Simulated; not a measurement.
# 1T-HgF2 monolayer in a perpendicular field, part 4 of 4

Aim: how the 1T-HgF2 monolayer screens a field along its normal, and what the field does to its bands. A positive field points along +c.

Plane-wave DFT, PBE-D3(BJ), built-in PAW (the session's first sound run).

So far. Step 20 (Same geometry, cutoff 420 eV, functional HSE06 (run 2)): The dipole is -0.0151 e·Å. Step 22 (Response at this level): The induced dipole is that of a conductor 2.35 Å thick.

**23. The same run with other settings: scf.n_extra_bands = 1**

This step: plane-wave DFT, PBE-D3(BJ), built-in PAW.

A run with a changed input: it repeats the earlier run at 0.05 V/Å with scf.n_extra_bands to 1.

Contents of input.yaml:

```yaml
crystal:
  lattice:
    - [3.6658962424, 0.0, 0.0]
    - [-1.8329481212, 3.1747592735, 0.0]
    - [0.0, 0.0, 20.0292834572]
  atoms:
    - { symbol: F, position: [0.6666666667, 0.3333333333, 0.4493420855] }
    - { symbol: Hg, position: [0.0, 0.0, 0.5] }
    - { symbol: F, position: [0.3333333333, 0.6666666667, 0.5506579145] }
kpoints:
  mp_grid: { grid: [18, 18, 1] }
  band_path:
    path: [[0, 0, 0], [0.5, 0, 0], [0.33333333, 0.33333333, 0], [0, 0, 0]]
    npoints: 16
hamiltonian:
  xc: pbe
  dispersion: d3bj
scf:
  occupations: { method: fermi_dirac, width: 0.05 }
  convergence: { dr2_threshold: 1.0e-10 }
  n_extra_bands: 1
efield:
  axis: 3
  dipole_correction: true
  ramp_position: 0.97
  ramp_width: 0.06
  amplitude: 0.05
output:
  write_potential: true
  write_density: true
  volumetric_format: npy
```

Command:

```sh
$ dft run input.yaml --threads 2 --pin off --max-ram 3072MiB --backend cpu --events-out ev --progress --plain --runs-dir out
```

Numbers of over 12 decimals in the logs are rounded to 6 here.

Output:

```text
[...]
Crystal: 3 atoms, lattice volume = 233.108 Å³
Basis set: ecut = 420 eV, 4531 PW (Γ)
Bands: 18, of which v1, the nominal top of the filled ones, is band 17 counted from 1 (16 counted from 0)
Symmetry: 6 space group operations
k-points: 37 of 324 (time reversal used)
[...]
SCF iter   1: F=—  HF=-15430.839069 eV  |F-HF|=—  |Δ(HF+E_count)|=         —  Δρ=5.16e-2  dr2=6.48e0  ethr=3.10e-3  p=0.010 e·Å  D=8.07e-3 V/Å  ΔV_dip=-0.16 eV  dr2_dipole=1.57e-5  V_vac-E_F(+/−)=7.47/6.73 eV  ⟨swp⟩=6.3  Hψ=3156  notcnv=0
[...]
SCF iter  11: F=-15428.909140 eV  HF=-15428.909140 eV  |F-HF|=5.46e-12  |Δ(HF+E_count)|=  1.20e-10  Δρ=1.01e-7  dr2=2.61e-11  ethr=1.00e-12  p=0.008 e·Å  D=6.27e-3 V/Å  ΔV_dip=-0.13 eV  dr2_dipole=9.18e-13  V_vac-E_F(+/−)=7.57/6.79 eV  ⟨swp⟩=3.0  Hψ=1848  notcnv=0
SCF 1 converged in 11 iterations: F = -15428.909140 eV  dr2 = 2.61e-11
[...]
SCF converged after 11 iterations
Free energy (F): -15428.909140 eV
[...]
Internal energy: -15428.909140 eV  (E = F + TS)
E sigma→0 (E₀):  -15428.909140 eV
Fermi energy:    -4.402910 eV
Dipole field:    D = 0.006271 V/Å  (p = 0.008079 e·Å, saw-weighted, corrected)
Work function:   not extracted (applied field tilts the vacuum); planar V_es + V_field profile in the machine report
[...]
--- Band table (eV; the first three rows and the last of 37) ---
  k-point 0: bands = [... 13 lower, -7.2916, -6.9276, -5.3901, -5.3901, -3.5298]
  k-point 1: bands = [... 13 lower, -7.1387, -6.9126, -5.4372, -5.4025, -3.4539]
  k-point 2: bands = [... 13 lower, -7.0219, -6.8727, -5.5690, -5.4357, -3.2354]
  k-point 36: bands = [... 13 lower, -7.3498, -7.3452, -6.0048, -6.0014, -0.5028]
```

The job ended after 8.6 s (2 threads of Intel Xeon Platinum 8375C at 2.90GHz (Ice Lake), shared host; peak memory 0.53 GiB; 17 s of CPU time).

This step gave:

```yaml
gap_on_the_k_mesh: 1.860 eV
dipole_along_the_normal: 0.008079 e·Å
gap_along_the_path: 1.860 eV
smallest_direct_gap_along_the_path: 1.860 eV
gap_the_smaller_of_path_and_mesh: 1.860 eV
```

Electronic bands along the path, in eV, zero at the Fermi level of the run, which the smearing sets inside the gap:

| point | band 14 | band 15 | band 16 | band 17 | band 18 |
| --- | --- | --- | --- | --- | --- |
| Γ | -2.89 | -2.52 | -0.99 | -0.99 | 0.87 |
| halfway | -2.72 | -2.39 | -1.62 | -1.13 | 2.14 |
| M | -3.53 | -2.71 | -1.69 | -1.14 | 3.60 |
| halfway | -3.04 | -2.77 | -1.69 | -1.35 | 3.73 |
| K | -2.95 | -2.94 | -1.60 | -1.60 | 3.90 |
| halfway | -2.78 | -2.40 | -1.67 | -1.25 | 2.47 |
| Γ | -2.89 | -2.52 | -0.99 | -0.99 | 0.87 |

| quantity | this run | earlier run | difference |
| --- | --- | --- | --- |
| dipole along the normal (e·Å) | 0.008079 | 0.008078 | 9.6e-7 |
| gap along the path (eV) | 1.860 | 1.860 | 1.0e-6 |
| smallest direct gap along the path (eV) | 1.860 | 1.860 | 1.0e-6 |
| gap on the k-mesh (eV) | 1.860 | 1.860 | 7.9e-7 |

Nothing in the table moves by 0.01 in its unit (for the dipole 0.5 % and 5e-5 e·Å).

**24. The same run with other settings**

Another changed input: it repeats the earlier run at 0.05 V/Å with kpoints.mp_grid.grid from [18, 18, 1] to [6, 6, 1].

Edit input.yaml of step 23 so:

```diff
@@ -10,3 +10,3 @@
 kpoints:
-  mp_grid: { grid: [18, 18, 1] }
+  mp_grid: { grid: [6, 6, 1] }
   band_path:
@@ -20,3 +20,2 @@
   convergence: { dr2_threshold: 1.0e-10 }
-  n_extra_bands: 1
 efield:
```

Output:

```text
[...]
Crystal: 3 atoms, lattice volume = 233.108 Å³
Basis set: ecut = 420 eV, 4531 PW (Γ)
Bands: 21, of which v1, the nominal top of the filled ones, is band 17 counted from 1 (16 counted from 0)
Symmetry: 6 space group operations
k-points: 7 of 36 (time reversal used)
[...]
SCF iter   1: F=—  HF=-15430.839380 eV  |F-HF|=—  |Δ(HF+E_count)|=         —  Δρ=5.17e-2  dr2=6.49e0  ethr=3.10e-3  p=0.010 e·Å  D=8.07e-3 V/Å  ΔV_dip=-0.16 eV  dr2_dipole=1.53e-5  V_vac-E_F(+/−)=7.50/6.76 eV  ⟨swp⟩=6.1  Hψ=703  notcnv=0
[...]
SCF iter  11: F=-15428.909237 eV  HF=-15428.909237 eV  |F-HF|=2.91e-11  |Δ(HF+E_count)|=  1.44e-10  Δρ=1.66e-7  dr2=3.88e-11  ethr=1.00e-12  p=0.008 e·Å  D=6.27e-3 V/Å  ΔV_dip=-0.13 eV  dr2_dipole=1.53e-14  V_vac-E_F(+/−)=7.59/6.81 eV  ⟨swp⟩=4.0  Hψ=429  notcnv=0
SCF 1 converged in 11 iterations: F = -15428.909237 eV  dr2 = 3.88e-11
[...]
SCF converged after 11 iterations
Free energy (F): -15428.909237 eV
[...]
Internal energy: -15428.909237 eV  (E = F + TS)
E sigma→0 (E₀):  -15428.909237 eV
Fermi energy:    -4.429075 eV
Dipole field:    D = 0.006271 V/Å  (p = 0.008078 e·Å, saw-weighted, corrected)
Work function:   not extracted (applied field tilts the vacuum); planar V_es + V_field profile in the machine report
[...]
--- Band table (eV; the first three rows and the last of 7) ---
  k-point 0: bands = [... 13 lower, -7.2916, -6.9275, -5.3900, -5.3900, -3.5298, 1.0596, 2.4796, 3.0879]
  k-point 1: bands = [... 13 lower, -6.9905, -6.8243, -5.7562, -5.4792, -2.9001, 1.5650, 2.8677, 3.4567]
  k-point 2: bands = [... 13 lower, -7.4767, -6.8927, -6.1231, -5.5532, -1.5826, 2.7191, 3.6513, 4.3019]
  k-point 6: bands = [... 13 lower, -7.3497, -7.3451, -6.0048, -6.0014, -0.5028, 4.3698, 4.5673, 4.5790]
```

The job ended after 4.9 s (2 threads; peak memory 0.45 GiB; 9.5 s of CPU time).

| quantity | this run | earlier run | difference |
| --- | --- | --- | --- |
| dipole along the normal (e·Å) | 0.008078 | 0.008078 | -5.1e-8 |
| gap along the path (eV) | 1.860 | 1.860 | -1.8e-5 |
| smallest direct gap along the path (eV) | 1.860 | 1.860 | -1.8e-5 |
| gap on the k-mesh (eV) | 1.860 | 1.860 | -1.9e-5 |

Nothing in the table moves by 0.01 in its unit (for the dipole 0.5 % and 5e-5 e·Å).

The change did no harm here.

**25. What came out**

| Quantity | Value |
| --- | --- |
| gap without field | 1.86 eV |
| ionisation energy, upper face | 8.18 eV |
| electron affinity, upper face | 6.32 eV |
| equivalent conductor thickness, atoms held | 2.51 Å |
| equivalent conductor thickness, LDA | 2.52 Å |
| equivalent conductor thickness, PBE | 2.51 Å |
| equivalent conductor thickness, r2SCAN | 2.43 Å |
| equivalent conductor thickness, HSE06 | 2.35 Å |

**Reading.** The induced dipole equals that of a perfect conductor 2.51 Å thick, while the outer atoms lie 2.03 Å apart; an out-of-plane ε follows only once a thickness t is chosen, by 1 − 1/ε = 2.51 Å / t. The gap stays within 0.01 eV of 1.86 eV over the fields run, up to 0.3 V/Å in size. Across the functionals the thickness runs from 2.35 to 2.52 Å; those runs use a coarser k-mesh, so they are to be compared with each other. Semilocal functionals give gaps that are too small, and excitons are not included. Spin-orbit coupling is left out, which matters for the bands of elements this heavy.

[Logs are printed without paths, hosts, clocks, repeated set-up lines and the standing remarks that a program may print on its own settings, such as how far it seeks lower states.]

[Hosts, paths, dates, database ids (printed as entryN), source tags and the programs' standing remarks are cut or masked in the printed files.]

[Maps of the electrostatic potential energy from the program leave out the sawtooth potential of an applied field or a dipole correction, so their vacuum need not be flat; planar profiles and work functions include it.]
